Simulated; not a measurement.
# YCu (Pm-3m): coupling and resistivity against added charge, part 2 of 5

How do λ and ρ of YCu (Pm-3m) move with the band filling?

DFT PBEsol, scalar-relativistic, plane waves, PAW; PAW set soft_1.

So far. Step 2 (Relaxation): The largest force is now zero by symmetry and the largest stress component 3.4e-4 GPa, small enough for phonons. The relaxed cell has a = 3.423 Å (conventional setting).

### Step 3. Coupling and resistivity: q 2×2×2, k 6×6×6, scattering 12×12×12

Phonons, couplings and the Boltzmann equation in one run.

File input.yaml:

```yaml
crystal:
  lattice:
    - [3.4226369354, 0.0, 0.0]
    - [0.0, 3.4226369354, 0.0]
    - [0.0, 0.0, 3.4226369354]
  atoms:
    - { symbol: "Y", position: [0.0, 0.0, 0.0] }
    - { symbol: Cu, position: [0.5, 0.5, 0.5] }
kpoints:
  mp_grid: { grid: [6, 6, 6] }
hamiltonian:
  xc: pbesol
  pseudopotentials: { kind: paw, paw: { folder: soft_1 }, xc_functional: pbe }
scf:
  occupations: { method: methfessel_paxton, width: 0.2 }
output:
  eigenvalues: true
phonons:
  method: dfpt
  qmesh: [2, 2, 2]
  temperatures: { t_max: 1000, t_step: 50 }
  qpath:
    path:
      - [[0.0, 0.0, 0.0], [0.0, 0.5, 0.0], [0.5, 0.5, 0.0], [0.0, 0.0, 0.0], [0.5, 0.5, 0.5], [0.0, 0.5, 0.0]]
      - [[0.5, 0.5, 0.5], [0.5, 0.5, 0.0]]
    npoints: 10
  electrical_resistivity:
    mesh: [12, 12, 12]
    temperatures: [20.0, 50.0, 77.0, 100.0, 150.0, 200.0, 300.0, 400.0, 600.0, 800.0]
```

On the command line:

```
$ dft run input.yaml --threads 4 --pin off --max-ram 12288MiB --backend cpu --events-out ev --progress --plain --runs-dir out
```

Numbers of over 12 decimals in the logs are rounded to 6 here.

What it wrote:

```text
[...]
Crystal: 2 atoms, lattice volume = 40.094 Å³
Basis set: ecut = 420 eV, 751 PW (Γ), exchange–correlation on 48×48×48 points (8 copies of the dense FFT grid, shifted against one another)
Bands: 19, of which v1, the nominal top of the filled ones, is band 15 counted from 1 (14 counted from 0)
Symmetry: 48 space group operations
k-points: 20 of 216
[...]
SCF iter   1: F=—  HF=-10395.202466 eV  |F-HF|=—  |Δ(HF+E_count)|=         —  Δρ=8.55e-1  dr2=2.42e2  ethr=3.10e-3  ⟨swp⟩=5.0  Hψ=3295  notcnv=0
automatic band count: the SCF goes on with 23 bands, as 19 were too few: they end inside the smearing window of the response
[...]
SCF iter   2: F=—  HF=-10387.301558 eV  |F-HF|=—  |Δ(HF+E_count)|=    7.90e0  S|Δr|=    0.00e0  Δρ=3.93e-1  dr2=5.47e1  ethr=3.10e-3  ⟨swp⟩=2.0  Hψ=1052  notcnv=0  defer=27
[...]
SCF iter  14: F=-10384.326410 eV  HF=-10384.326410 eV  |F-HF|=1.82e-12  |Δ(HF+E_count)|=  7.28e-12  S|Δr|=    0.00e0  Δρ=2.25e-8  dr2=1.96e-13  ethr=1.00e-12  ⟨swp⟩=4.8  Hψ=1423  notcnv=0
SCF 1 converged in 14 iterations: F = -10384.326410 eV  dr2 = 1.96e-13
[...]
iter 1 solved again at ethr=2.69e-8 eV; its pass at ethr=3.10e-3 eV (dr2=8.08e-6 eV) is discarded
SCF iter   1: F=—  HF=-10384.326417 eV  |F-HF|=—  |Δ(HF+E_count)|=         —  Δρ=1.56e-7  dr2=6.62e-12  ethr=2.69e-8  ⟨swp⟩=3.0  Hψ=2616  notcnv=0
eigensolver tolerance schedule: the retry pair's looser diagonalisation over-reported the residual by 1221636.60 of it (diagonalisation noise at an unbounded share of the residual, at the tolerance the schedule requests for it); recorded, not acted on — ethr = c·dr2/N_el stays at c = 1.0e-1
[...]
SCF iter   2: F=—  HF=-10384.326410 eV  |F-HF|=—  |Δ(HF+E_count)|=   6.76e-6  S|Δr|=    0.00e0  Δρ=9.01e-8  dr2=3.66e-12  ethr=1.00e-12  ⟨swp⟩=2.7  Hψ=1585  notcnv=0
SCF iter   3: F=-10384.326410 eV  HF=-10384.326410 eV  |F-HF|=0.00e0  |Δ(HF+E_count)|=  3.64e-12  S|Δr|=    0.00e0  Δρ=5.06e-8  dr2=9.94e-13  ethr=1.00e-12  ⟨swp⟩=1.0  Hψ=840  notcnv=0
SCF 2 converged in 3 iterations: F = -10384.326410 eV  dr2 = 9.94e-13
phonons: the bands overlap, so this run is a metal and interpolates without the dipole-dipole term. If the crystal is really an insulator or semiconductor, its LO-TO splitting is missing
NSCF: frozen V_eff on 20 k-points
[...]
DFPT response loops at q = (0, 0, 0) (fractional): preconditioner auto → Kerker (q_TF=auto, 2.600 Å⁻¹) (partly filled bands, converged f_vac=0.000); β = 1.00, the filter's whole step (`scf.mixing.beta` (0.50) is not read by the response loops under this deck's `scf.mixing.preconditioner`; to damp them name `kerker` or `kerker_dos`, under which they read `scf.mixing.beta`, and type it under 1.00, their step now; both keys bind the ground state too); Broyden in place of MSR1
[...]
Bands: 23, of which v1, the nominal top of the filled ones, is band 15 counted from 1 (14 counted from 0)
SCF iter   1: F=—  HF=-10395.202466 eV  |F-HF|=—  |Δ(HF+E_count)|=         —  Δρ=8.55e-1  dr2=2.42e2  ethr=3.10e-3  ⟨swp⟩=5.0  Hψ=1845  notcnv=0
[...]
SCF iter  14: F=-10384.326410 eV  HF=-10384.326410 eV  |F-HF|=0.00e0  |Δ(HF+E_count)|=  9.09e-12  S|Δr|=    0.00e0  Δρ=2.27e-8  dr2=1.96e-13  ethr=1.00e-12  ⟨swp⟩=2.0  Hψ=840  notcnv=0
SCF 3 converged in 14 iterations: F = -10384.326410 eV  dr2 = 1.96e-13
[...]
SCF converged after 14 iterations
Stability not checked: this state was not tested for a lower state beside it, because cold or Methfessel-Paxton smearing, or corrected tetrahedra, fill the levels in a way that the test cannot read (fill_not_monotonic; see scf.lower_state_search)
Free energy (F): -10384.326410 eV
[...]
Internal energy: -10384.333293 eV  (E = F + TS)
E sigma→0 (E₀):  -10384.328131 eV
Entropy (-TS):   0.006883 eV (3.442 meV/atom)
Fermi energy:    12.537881 eV
[...]
--- Band table (eV; the first three rows and the last of 20) ---
  k-point 0: bands = [... 11 lower, 9.7486, 9.7486, 9.7486, 13.1411, 13.1411, 17.6025, 17.6025, 17.6025, ... 4 higher]
  k-point 1: bands = [... 11 lower, 9.7339, 9.7339, 9.7695, 13.1017, 13.1069, 16.1904, 16.1904, 17.5963, ... 4 higher]
  k-point 2: bands = [... 11 lower, 9.7086, 9.7086, 9.8118, 12.0146, 13.0257, 14.9110, 14.9110, 17.5835, ... 4 higher]
  k-point 19: bands = [... 11 lower, 10.0651, 10.0651, 10.8939, 10.8939, 10.8939, 14.3074, 19.1148, 19.1148, ... 4 higher]
--- Phonons (Γ-DFPT): 2 representative perturbations + reference (Σ response iterations 10) ---
  ASR residual: 4.964e-6 → 0.000e0 eV/Å²; symmetrization residual: 8.442e-8 eV/Å²
  ASR residual per site (eV/Å²): 3.88e-6 4.96e-6
  Γ frequencies (cm⁻¹): 0.00 0.00 0.00 146.65 146.65 146.65
--- Phonons (arbitrary-q DFPT): 4 irreducible q on the 2×2×2 mesh ---
  q = [0.0000, 0.0000, 0.0000] (star 1, of the zone-centre solve; hermiticity 5.76e-8, symmetrization 1.75e-12): -0.00 0.00 0.00 146.65 146.65 146.65
  q = [0.0000, 0.0000, -0.5000] (star 3, 4 solved perturbations in 208 linear systems a pass and spin channel, the states on 64 of 216 k-point pairs; hermiticity 9.33e-12, symmetrization 4.95e-12): 94.82 94.82 103.93 116.55 116.55 171.68
[...]
q = [-0.5000, -0.5000, -0.5000] (star 1, 2 solved perturbations on 40 of 216 k-point pairs; hermiticity 2.11e-12, symmetrization 2.63e-12): 82.30 82.30 82.30 170.32 170.32 170.32
  sum rule: each row above includes the acoustic sum rule's correction from the zone centre's row sums; it moved no ω² by more than (0.15 cm⁻¹)²
  mesh force constants: q→R imaginary residual 1.21e-17; ASR residual 4.964e-6 → 0.000e0 eV/Å²; symmetrization residual 4.441e-15 eV/Å²
  interpolated dispersion: 62 rows × 6 modes
  density of states and harmonic sums: on the 18×18×18 q-mesh, interpolated from the force constants of a 2×2×2 supercell (no non-analytic term)
  largest difference from the sums on the solved wave vectors: F 5.37e-2 eV, S 8.60e-5 and C_V 3.23e-5 eV/K
  zero-point energy: 0.041047 eV/cell   skipped modes (ω ≤ 0): 3   left out of the sums: 8.57e-5 of the cell's modes: C_V's classical limit lies that fraction below 3 k_B per atom; for a crystal, a wire or a layer, F and S can be off by more, and a phonons.interpolated_qmesh denser along its periods is the remedy for the sampling
--- Electrical resistivity: potentials and phonons of a 2×2×2 supercell ---
  scattering by harmonic phonons alone, with no dipole-dipole term; scattering by other electrons, impurities, surfaces and spin disorder is left out, and so is spin–orbit coupling
  the resistivity is that of a variational response, whose dependence on the energy is improved iteratively
  at the Fermi level of each mesh (of a tensor a third of its trace):
           mesh   spin    states/(eV spin)  plasma energy (eV)         λ      λ_tr    ħω_log (meV)
       12×12×12                     0.5469              5.0404    0.3613    0.3921          11.222
          6×6×6                     0.5563              5.1815    0.3518    0.3581          11.341
          3×3×3                     0.6090              4.3954    0.3215    0.3588          12.466
  resistivity on the deck's mesh, µΩ·cm:
     T (K)       trace/3  mesh converged            xx            yy            zz    lowest order   relaxation time
     20.00     8.6007e-2              no     8.6007e-2     8.6007e-2     8.6007e-2       1.5096e-1         9.3549e-2
     50.00      1.4960e0              no      1.4960e0      1.4960e0      1.4960e0        1.7256e0          1.4309e0
     77.00      3.3553e0              no      3.3553e0      3.3553e0      3.3553e0        3.5924e0          3.1677e0
    100.00      4.9637e0              no      4.9637e0      4.9637e0      4.9637e0        5.1955e0          4.6725e0
    150.00      8.3179e0              no      8.3179e0      8.3179e0      8.3179e0        8.5756e0          7.8169e0
    200.00      1.1533e1              no      1.1533e1      1.1533e1      1.1533e1        1.1849e1          1.0836e1
    300.00      1.7787e1              no      1.7787e1      1.7787e1      1.7788e1        1.8247e1          1.6714e1
    400.00      2.3950e1              no      2.3950e1      2.3950e1      2.3950e1        2.4568e1          2.2512e1
    600.00      3.6218e1              no      3.6218e1      3.6218e1      3.6218e1        3.7198e1          3.4080e1
    800.00      4.8580e1              no      4.8580e1      4.8580e1      4.8580e1        5.0089e1          4.5784e1
  mean free path at 20 K (of a tensor a third of its trace): 1674 nm by what each carries, 1354 by the Fermi surface alone
[...]
the resistivity times a path that all electrons share, by the Fermi surface of the deck's mesh alone (a third of the trace): 1.164e-15 Ω·m²
  not converged in the mesh (λ; λ_tr; the resistivity at 20 K by 18.77 %; the resistivity at 50 K by 14.50 %; the resistivity at 77 K by 13.61 %; the resistivity at 100 K by 13.44 %; the resistivity at 150 K by 13.23 %; the resistivity at 200 K by 12.96 %; the resistivity at 300 K by 12.37 %; the resistivity at 400 K by 11.88 %; the resistivity at 600 K by 11.10 %; the resistivity at 800 K by 10.33 %): between neighb [...]
  vibrations of 8 cells: unjudged by the run; compare a larger repeat
  the changes of the potential over all sites missed a rigid shift's by 0.00 % (the site terms' by 0.00 %)
  between the force constants' wavevectors the phonons are obtained by Fourier interpolation alone: along a vector of fewer than three repeats the shortest translation of the supercell is 6.845 Å, and under 7.500 Å the phonon self-energy is left out by default: enlarge phonons.supercell (under dfpt, phonons.qmesh)
```

It took 29 s on 4 threads of Arm Neoverse V2, shared host; peak memory 0.68 GiB.

The column dr2 measures how far the density is from self-consistency, as an energy; F and HF (Harris–Foulkes) agree once it is small.

Numbers from this step:

| Property | Result |
| --- | --- |
| zero point energy | 0.04105 eV/cell |
| share of imaginary modes in the plain interpolation between solved wavevectors | 0 |
| highest frequency, solved or plainly interpolated | 171.7 cm⁻¹ |
| Debye temperature (second moment) | 217 K |
| resistivity at 300 K | 17.79 μΩ cm |
| coupling constant λ | 0.3613 |
| density of states at the Fermi level | 0.5469 states/eV a spin and cell |
| log mean phonon energy ħω_log | 11.22 meV |
| transport coupling constant λ_tr | 0.3921, 0.3921, 0.3921 (xx, yy, zz) |
| Drude plasma energy | 5.04, 5.04, 5.04 eV (xx, yy, zz) |
| resistivity times mean free path | 11.64, 11.64, 11.64 × 10⁻¹⁶ Ω m² (xx, yy, zz) |
| second-moment phonon energy ħω₂ | 13.25 meV, from the broadened α²F curve |
| coupling λ by branch | 0.103, 0.0805, 0.0484, 0.0292, 0.0447, 0.0551 (branches by rank of frequency) |

Solved on the 2×2×2 mesh alone; all other wavevectors are interpolated. The phonon branches at the labelled points (cm⁻¹):

```csv
point,branch 1,branch 2,branch 3,branch 4,branch 5,branch 6
Γ,0,0,0,147,147,147
halfway,57,57,84,137,137,154
X,95,95,104,116,116,172
halfway,69,82,85,114,140,170
M,38,38,65,111,166,166
halfway,63,67,101,128,135,156
Γ,0,0,0,147,147,147
halfway,77,77,96,134,146,146
R,82,82,82,170,170,170
halfway,63,87,96,130,139,170
X,95,95,104,116,116,172
jump to R,82,82,82,170,170,170
halfway,64,64,98,129,168,168
M,38,38,65,111,166,166
```

The phonon branches as a text plot (rows in cm⁻¹):

```
    168 |      **********                    ********************
    161 |    **       *  ****               *    *
    154 |   *        *    *  ***           *      *        *
    147 |***        *      **   ***********        *        *
    140 |   *                  *    *              **
    132 |    *     *         **      ** *           **       *
    125 |     *   *          *         *              *
    118 |      *****      ***                        * ***
    111 |           ******                            ***      **
    104 |      ****          *         *             *** *    *
     97 |     * ** *          *         *           **  **  ***
     89 |    * * **        **        **           ***   *  *
     82 |   *     **                     ***********   *  *    *
     75 |     *    ***    ***  *        *  **    *    *    *
     68 |    *        ****   *         *          ** *      *   *
     61 |           **   ******     ***             *        *
     54 |  **        **         *                             *
     47 |             * **     *                               *
     39 | *            **           *                           *
     32 |  *                    *  *
     25 | *                      * *
     18 |*                       *
     11 |*
      4 |                         *
         Γ      X      M          Γ            R        X|R     M
```

The Eliashberg function α²F has structure finer than the step of the table below, so its rows give means over 0.5 meV, whole bins alone (the curve runs from 0.083 to 21.2 meV). Peaks (meV: height): α²F 8.23: 0.237, 17.21: 0.157, 20.70: 0.598; α²F tr 8.23: 0.273, 20.70: 0.698.

Eliashberg function α²F against phonon energy; means over each step:

```csv
phonon energy (meV),α²F,α²F tr
1.5,5.1e-5,0
2.0,1.7e-4,5.1e-5
2.5,5.4e-4,1.5e-4
3.0,0.00131,3.5e-4
3.5,0.00203,7.1e-4
4.0,0.00280,0.00111
4.5,0.00403,0.00175
5.0,0.0100,0.00728
5.5,0.0302,0.0287
6.0,0.0499,0.0512
6.5,0.0727,0.0780
7.0,0.103,0.113
7.5,0.145,0.161
8.0,0.220,0.253
8.5,0.218,0.249
9.0,0.197,0.229
9.5,0.200,0.233
10.0,0.171,0.193
10.5,0.123,0.139
11.0,0.116,0.131
11.5,0.113,0.121
12.0,0.125,0.132
12.5,0.107,0.108
13.0,0.0470,0.0490
13.5,0.0416,0.0489
14.0,0.0667,0.0811
14.5,0.0623,0.0736
15.0,0.0697,0.0765
15.5,0.102,0.104
16.0,0.0899,0.0895
16.5,0.105,0.101
17.0,0.135,0.126
17.5,0.124,0.120
18.0,0.0854,0.0858
18.5,0.112,0.107
19.0,0.165,0.159
19.5,0.187,0.185
20.0,0.242,0.250
20.5,0.458,0.533
```

Resistivity, by row:

```csv
T (K),ρ_xx (μΩ cm),ρ_yy,ρ_zz,"ρ by Ziman's lowest order, mean","ρ by relaxation times, mean",within 2 % of the coarser mesh
20,0.08601,0.08601,0.08601,0.151,0.09355,no
50,1.496,1.496,1.496,1.726,1.431,no
77,3.355,3.355,3.355,3.592,3.168,no
100,4.964,4.964,4.964,5.195,4.673,no
150,8.318,8.318,8.318,8.576,7.817,no
200,11.53,11.53,11.53,11.85,10.84,no
300,17.79,17.79,17.79,18.25,16.71,no
400,23.95,23.95,23.95,24.57,22.51,no
600,36.22,36.22,36.22,37.2,34.08,no
800,48.58,48.58,48.58,50.09,45.78,no
```

Some points of the scattering mesh along the symmetry lines, up to three branches each (those of largest λ), at most 39 rows; the frequencies are those of the scattering step, which can differ from the solved and plainly interpolated ones; single rows converge slowly. Mode couplings:

```csv
q1,q2,q3,branch,ħω (meV),λ_q,half width (meV)
0,0.3333,0,1,9.13,0.0215,0.00308
0,0.3333,0,3,12,0.046,0.0114
0,0.3333,0,6,20.08,0.0971,0.0672
0.1667,0.5,0,1,10.04,0.105,0.0182
0.1667,0.5,0,5,15.46,0.0725,0.0298
0.1667,0.5,0,6,21.2,0.075,0.0579
0.5,0.5,0,1,4.71,0.401,0.0153
0.5,0.5,0,2,4.71,0.401,0.0153
0.5,0.5,0,5,20.62,0.081,0.0592
0.1667,0.1667,0,1,6.29,0.0433,0.00294
0.1667,0.1667,0,3,10.27,0.0457,0.00829
0.1667,0.1667,0,4,17.02,0.0532,0.0265
0.25,0.25,0.25,1,9.56,0.0679,0.0107
0.25,0.25,0.25,2,9.56,0.0679,0.0107
0.25,0.25,0.25,3,11.94,0.0554,0.0136
0.4167,0.5,0.4167,1,9.67,0.188,0.0302
0.4167,0.5,0.4167,2,10.09,0.176,0.0307
0.4167,0.5,0.4167,3,10.37,0.129,0.0238
0.0833,0.5,0.0833,1,10.36,0.0863,0.0159
0.0833,0.5,0.0833,4,14.01,0.0769,0.0259
0.0833,0.5,0.0833,6,21.26,0.0571,0.0443
0.5,0.5,0.3333,1,9.12,0.189,0.0271
0.5,0.5,0.3333,2,9.12,0.189,0.0271
0.5,0.5,0.3333,3,11.21,0.106,0.0228
0.5,0.5,0,1,4.71,0.401,0.0153
0.5,0.5,0,2,4.71,0.401,0.0153
0.5,0.5,0,5,20.62,0.081,0.0592
```

Largest shares of lambda; single rows converge slowly. Strongest modes:

```csv
q1,q2,q3,star,branch,ħω (meV),λ_q,half width (meV)
0.08333,0.3333,0.4167,48,1,7.087,0.16,0.01381
0.25,0.3333,0.4167,48,1,8.285,0.1338,0.01578
0.1667,0.3333,0.4167,48,1,7.595,0.1291,0.01279
0.08333,0.4167,-0.5,24,2,6.227,0.2502,0.01667
0.08333,0.4167,0.4167,24,1,6.15,0.2443,0.01588
0.08333,0.4167,-0.5,24,1,5.72,0.2109,0.01186
0.25,0.3333,-0.5,24,1,7.824,0.2046,0.02152
0.1667,0.4167,-0.5,24,2,7.229,0.1996,0.01792
```

300 K. Cumulative share of the conductivity, along x against mean free path:

```csv
mean free path (nm),"cumulative share of the conductivity, along x"
3.98,0.00651
4.47,0.0407
5.01,0.0964
5.62,0.177
6.31,0.518
7.08,0.596
7.94,0.741
8.91,0.837
10,0.937
```

Resistivity by mesh:

```csv
mesh,T (K),mean rho (μΩ cm)
12x12x12,20,0.08601
12x12x12,300,17.79
12x12x12,800,48.58
6x6x6,20,0.06986
6x6x6,300,15.59
6x6x6,800,43.56
3x3x3,20,0.05484
3x3x3,300,20.96
3x3x3,800,57.11
```

Harmonic mean-square displacement, third of the trace. U eq, by row:

```csv
T (K),Y1 U_eq (Å²),Cu2 U_eq (Å²)
0,0.00172,0.00312
100,0.00313,0.00635
300,0.00824,0.01741
600,0.01625,0.03451
```

No LO-TO term; unit eigenvectors of the mass-weighted matrix. The modes at Γ (shares of kinetic energy by element, %):

```csv
mode,frequency (cm⁻¹),symmetry,Y %,Cu %
1,0.0,T1u,58,42
2,0.0,T1u,58,42
3,0.0,T1u,58,42
4,146.7,T1u,42,58
5,146.7,T1u,42,58
6,146.7,T1u,42,58
```

Displacements in mode 6 (146.7 cm⁻¹), the largest set to 1:
```
Y1   0.00  0.00 -0.71
Cu2  0.00  0.00  1.00
```

By its own test the run is not converged in the mesh. λ = 0.361 and 17.8 μΩ cm at 300 K. The run's own test puts 12 % between its two finest meshes on the component of the resistivity at 300 K that moves most, so it is not converged.

(Part 2 of 5 ends here.)

[Logs are printed without paths, hosts, clocks, repeated set-up lines and the standing remarks that a program may print on its own settings, such as how far it seeks lower states.]

[Hosts, paths, dates, database ids (printed as entryN), source tags and the programs' standing remarks are cut or masked in the printed files.]
